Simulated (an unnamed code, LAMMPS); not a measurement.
# Amorphous poly(vinylidene fluoride) (as short chains C12F10H16) at 300 K (114 atoms): cheaper and dearer calculations compared, part 3 of 3

One fixed geometry of amorphous poly(vinylidene fluoride) (as short chains C12F10H16) at 300 K (114 atoms) is solved on a ladder of settings. A setting counts as converged where the r.m.s. difference of forces stays under 1 % of the r.m.s. force.

unnamed code; Kohn-Sham DFT, PBE+D3(BJ), PAW (set soft_2), plane waves.

The cell: 36 C, 30 F and 48 H. The network of contacts between molecules at the start is that of the classical potential that made the cell. The density was typed from a rule of thumb and may lie off the real one at this temperature. The Brillouin zone is sampled at Γ only, in a cell whose shortest periodic width is 10 Å.

So far. Step 8 (Own harder PAW set (1050 eV)): Forces differ from the reference by 14 meV/Å r.m.s., 1.3 % of their size; the pressure by +0.070 GPa. It took 19 s and 11 cycles; the reference's time can't be set against it, since the two runs asked for unlike analyses. Step 9 (Functional LDA (no dispersion)): Forces differ from the reference by 311 meV/Å r.m.s., 30 % of their size; the pressure by -3.8 GPa and the gap by -0.24 eV.

### Step 10. The ladder side by side

Differences are against the plane-wave reference (Kohn-Sham DFT, PBE+D3(BJ), PAW (set soft_2), plane waves), whose r.m.s. force component is 1.02 eV/Å. Energies are set beside the reference only for runs with its functional, potentials and electron count. The program adds a Pulay correction for the finite basis to its stress, so pressure follows the cutoff otherwise than in a code without one. Times are for 8 threads of Intel Xeon Platinum 8488C (Sapphire Rapids), shared host. The reference's time includes ELF and grids, which some other runs skip.

```tsv
run	Δ force, r.m.s. (meV/Å)	share of r.m.s. force (%)	Δ energy (meV/atom)	Δ pressure (GPa)	Δ gap (eV)	cycles	time	host memory (GiB)
reference	-	-	-	-	-	9	6 s	1.4
cutoff 250 eV	270	26.3	982	2.78	-0.0748	10	3.7 s	0.85
cutoff 350 eV	26.7	2.61	40.5	0.110	0.0017	9	3.7 s	1.1
support functions medium	6.19	0.605	-5.19	-0.0264	2.0e-4	12	60 s	2.6
support functions high	6.12	0.599	-5.28	-0.0338	1.0e-4	20	4.4 min	11
own harder PAW set (1050 eV)	13.7	1.34	-	0.0696	-9.0e-4	11	19 s	4.4
functional LDA (no dispersion)	311	30.4	-	-3.76	-0.244	10	4.9 s	1.3
```

### Step 11. What the reference run shows

The comparisons rest on this run, so its electronic structure is set out here.

Length of the force by element:

```tsv
element	coordination	atoms	mean length of the force (eV/Å)	spread	least	most
C	all	36	2.17	0.871	0.640	4.02
F	all	30	1.54	0.792	0.427	3.43
H	all	48	1.05	0.638	0.278	2.84
```

Intrinsic-atomic-orbital charges by element:

```tsv
element	coordination	atoms	mean charge (e)	spread	least	most
C	all	36	-0.0166	0.507	-0.593	0.599
F	all	30	-0.296	0.0146	-0.315	-0.260
H	all	48	0.198	0.018	0.162	0.234
```

States in the cell by windows of 1 eV, zero at the Fermi level; the larger projections on atomic orbitals stand beside the total:

```tsv
from (eV)	to (eV)	total	F p	C p	H s
-10	-9	10.2	3.4	2.1	1.1
-9	-8	21.2	8.9	3.9	2.6
-8	-7	17.4	9.7	5.3	0.6
-7	-6	34.3	17.0	12.9	1.6
-6	-5	26.2	11.8	10.0	2.9
-5	-4	27.5	12.7	9.6	4.3
-4	-3	38.8	22.7	10.5	4.8
-3	-2	73.1	47.7	16.3	7.8
-2	-1	38.8	17.7	14.3	5.9
-1	0	12.3	5.3	6.3	0.5
0	1	1.7	0.7	0.9	0.0
1	5	0.0	0.0	0.0	0.0
```

The curve was stored every 0.10 eV, coarse against its broadening of 0.08 eV, so these counts are rough.

With fixed occupations the program's Fermi level is the highest filled level; weight inside the gap is the broadening of levels at its edges.

Between -26 and -10 eV lie 100 more states.

The levels nearest the highest filled one (over half full), pooled over k-points and spins:

```tsv
level less the highest filled one (eV)	occupation
-0.608	2
-0.567	2
-0.400	2
-0.258	2
-0.128	2
0	2
6.07	0
6.77	0
6.92	0
7.10	0
7.18	0
7.25	0
```

Valence density in the ab plane at fractional z = 0.136, with atoms of C and F and H within 0.2 Å of it. It is the smooth field of the valence electrons, not physical close to the nuclei.

Ten steps, logarithmic in the rise over the least value, from '0' (0 e/Å³) to '9' (11 e/Å³), each cell a mean:
```
64311100001122233321000001245
65310000001111111110000013456
65422321012321122210000024556
55546763113432246652000013344
55568985112322269973100001123
55557974101111258973100000113
55434442000000134541001111134
66431110000000001110001111245
66541000000000000000000112345
45542000000000000000001233334
23321000000000000000002466422
00100000000000000000002587520
00000000000000000000001465410
00000001110000000000000122100
01221101110000000000000000000
13564210110000000000000000000
14776310111000011111000000000
13664210121100123432100000000
11232100111000135554320000121
21112210001111235665421013565
42233431012454345654310025898
53345542115887556542100025897
54445542125897555531000013566
54333321013565455421000001235
```
Columns run along a (10.3 Å), rows up along b (10.3 Å). Atoms in or near the plane, at fractional coordinates: C at (0.61, 0.19), C at (0.54, 0.05), F at (0.58, 0.79), F at (0.93, 0.12), C at (0.99, 0.91), F at (0.18, 0.79), C at (0.01, 0.66), H at (0.88, 0.89), H at (0.08, 0.60).

Electrostatic potential energy in the ab plane at fractional z = 0.136, with atoms of C and F and H within 0.2 Å of it. With pseudopotentials it is smooth inside the atoms' cores, unlike the true potential.

Ten even steps from '0' (-45 eV) to '9' (7 eV), each cell a mean:
```
47899999999999877899999999875
04899999999999999999999997640
04789999999999989999999983340
54575469999999885579999997776
50030017999999950039999999998
63352138999999961039999999998
35788799999999997789999999985
01689999999999999999999999860
01479999999999999999999998872
65249999999999999999999998887
98789999999999999999999855899
99999999999999999999999622799
99999999999999999999999856899
99999999999999999999999999999
99999999999999999999999999999
99658999999999999999999999999
98325999999999999999999999999
99657999999999998788999999999
99999999999999984116899999999
99999999999999983004899999767
89988889999878875337999997102
67875579997213522579999997101
35776689997101200279999999754
35888899999757511489999999986
```
Columns run along a (10.3 Å; values clipped at the 3rd and 97th percentile), rows up along b (10.3 Å). Atoms in or near the plane, at fractional coordinates: C at (0.61, 0.19), C at (0.54, 0.05), F at (0.58, 0.79), F at (0.93, 0.12), C at (0.99, 0.91), F at (0.18, 0.79), C at (0.01, 0.66), H at (0.88, 0.89), H at (0.08, 0.60).

Mean intrinsic-atomic-orbital charges: C -0.02, F -0.30, H +0.20 e.

### Step 12. Structure statistics

These statistics describe the geometry on which the runs were made.

Density 1.60 g/cm³, 9.590 Å³ an atom.

Pair distribution functions g(r), in bins of 0.2 Å:

```tsv
r (Å)	total	H-H	H-C	H-F	C-C	C-F	F-F
1.00	1.61	0.00	6.10	0.00	0.00	0.00	0.00
1.20	1.15	0.00	4.17	0.00	0.00	0.25	0.00
1.40	1.36	0.00	0.00	0.00	3.08	6.35	0.00
1.60	0.80	0.81	0.00	0.00	6.55	0.00	0.00
1.80	0.57	3.20	0.00	0.00	0.00	0.00	0.00
2.00	0.35	0.18	1.13	0.00	0.00	0.00	0.24
2.20	1.47	0.23	3.17	0.86	0.00	1.18	2.83
2.40	1.54	1.56	0.04	2.12	1.45	3.32	1.17
2.60	1.14	0.95	0.69	1.90	1.75	0.35	1.88
2.80	1.17	1.04	1.12	1.59	0.00	1.68	0.73
3.00	0.82	0.87	0.79	0.97	0.22	1.03	0.64
3.20	0.84	1.03	0.37	1.65	0.33	0.67	0.68
3.40	0.78	0.75	0.90	1.03	0.12	0.62	0.83
3.60	0.66	0.81	0.74	0.54	0.25	0.80	0.68
3.80	0.93	0.94	0.99	0.90	0.97	0.86	0.88
4.00	0.89	1.02	1.00	0.77	0.59	0.80	1.15
4.20	0.88	0.66	1.02	0.63	0.76	1.19	1.09
4.40	0.97	1.10	0.98	1.05	0.93	0.92	0.60
4.60	1.02	1.13	0.97	0.95	1.11	0.97	1.14
4.80	1.13	1.03	1.01	1.28	1.43	1.05	1.13
5.00	1.00	0.92	0.98	1.13	1.02	0.90	1.16
```

Bonds by pair of elements; cutoffs follow the first minimum of g(r), held within bounds set by covalent radii, and pairs that aren't listed don't count as bonded:

```tsv
pair A-B	cutoff (Å)	bonds	mean length (Å)	spread (Å)	shortest (Å)	B about A	A about B
H-C	1.34	48	1.09	0.032	1.03	1	1.33
C-C	1.85	33	1.51	0.027	1.47	1.83	1.83
C-F	1.62	30	1.36	0.027	1.29	0.833	1
```

How many atoms have how many bonded neighbours:

```tsv
element	mean	1	4
C	4	0	36
F	1	30	0
H	1	48	0
```

By these cutoffs all C atoms have 4, all F atoms have 1 and all H atoms have 1 bonded neighbour.

A closer look about C14, which bears the longest force: 9 atoms, nearest first, numbered in the order of the input, with positions taken from that point.

```tsv
atom	x	y	z	distance (Å)	bonds	intrinsic-atomic-orbital charge (e)	Fx	Fy	Fz (eV/Å)
C14	0.00	0.00	0.00	0.00	4	-0.43	-0.56	3.94	0.52
H33	0.60	-0.83	0.09	1.03	1	0.23	1.45	-2.13	-0.01
H32	-1.01	-0.22	-0.30	1.07	1	0.22	-0.49	-0.42	-0.37
C11	-0.12	0.70	1.38	1.55	4	0.57	0.41	-1.32	-0.57
C15	0.54	1.08	-1.00	1.57	4	0.57	-0.56	-2.12	-0.82
F16	-0.48	1.97	-1.18	2.34	1	-0.29	-0.43	0.65	-0.69
F13	-1.12	0.01	2.08	2.36	1	-0.31	-0.29	0.23	-0.75
F12	-0.47	2.00	1.18	2.37	1	-0.30	-1.16	0.44	0.40
F17	1.58	1.79	-0.45	2.43	1	-0.28	-0.41	-0.07	-0.11
```

The column of bonds counts only the pairs H-C within 1.34 Å, C-C within 1.85 Å, C-F within 1.62 Å; other neighbours, such as metal atoms beside each other in a compound, aren't counted, and periodic images can show an atom twice.

### Step 13. Summary of results

```yaml
free_energy_per_atom: -298.6285 eV/atom
pressure: 5.97 GPa
r_m_s_force_component: 1.023 eV/Å
spacing_of_highest_filled_and_lowest_empty_level: 6.067 eV
wall_time_of_the_7_dft_runs: 6.1 min
```

In words: No finished run tests a higher cutoff or a denser k-mesh on its own, so convergence there is open. Of the numerical variants, support functions high (0.60 %) and support functions medium (0.60 %) stay within 1 % of the reference; cutoff 350 eV (2.6 %) and cutoff 250 eV (26 %) lie over 1 %. Among the changes of functional, dispersion, potentials or spin set against this reference, functional LDA (no dispersion) moves the forces most, by 311 meV/Å r.m.s. (30 %). At 114 atoms the fastest of the runs at a preset level, support functions medium, takes roughly 10.0 times the time of plane waves (whose run also made extra analyses, so the like-for-like ratio is larger), in 12 SCF cycles against 9. In energy the support functions at preset levels lie below plane waves at 420 eV. Their grid holds more waves than that cutoff, so part of the difference is likely the reference's own basis error.

The highest filled and lowest empty levels differ by 6.07 eV (at Γ alone); a semilocal functional tends to put such gaps too low. In a disordered cell it changes from sample to sample, and tail or defect levels can set it. Counting bonds as in the table, all C atoms have 4, all F atoms have 1 and all H atoms have 1 bonded neighbour.

**Limits.** The force components of 1.0 eV/Å r.m.s. reflect the temperature of the frame as well as the gap between the generating potential and DFT, above all in bond lengths inside molecules. The pressure of 6.0 GPa is that of one thermal frame, in which the classical model's bond lengths enter as well as the volume, without the kinetic term and with the strain of bonds inside molecules.

[Logs are printed without paths, hosts, clocks, repeated set-up lines and the standing remarks that a program may print on its own settings, such as how far it seeks lower states.]

[Hosts, paths, dates, database ids (printed as entryN), source tags and the programs' standing remarks are cut or masked in the printed files.]
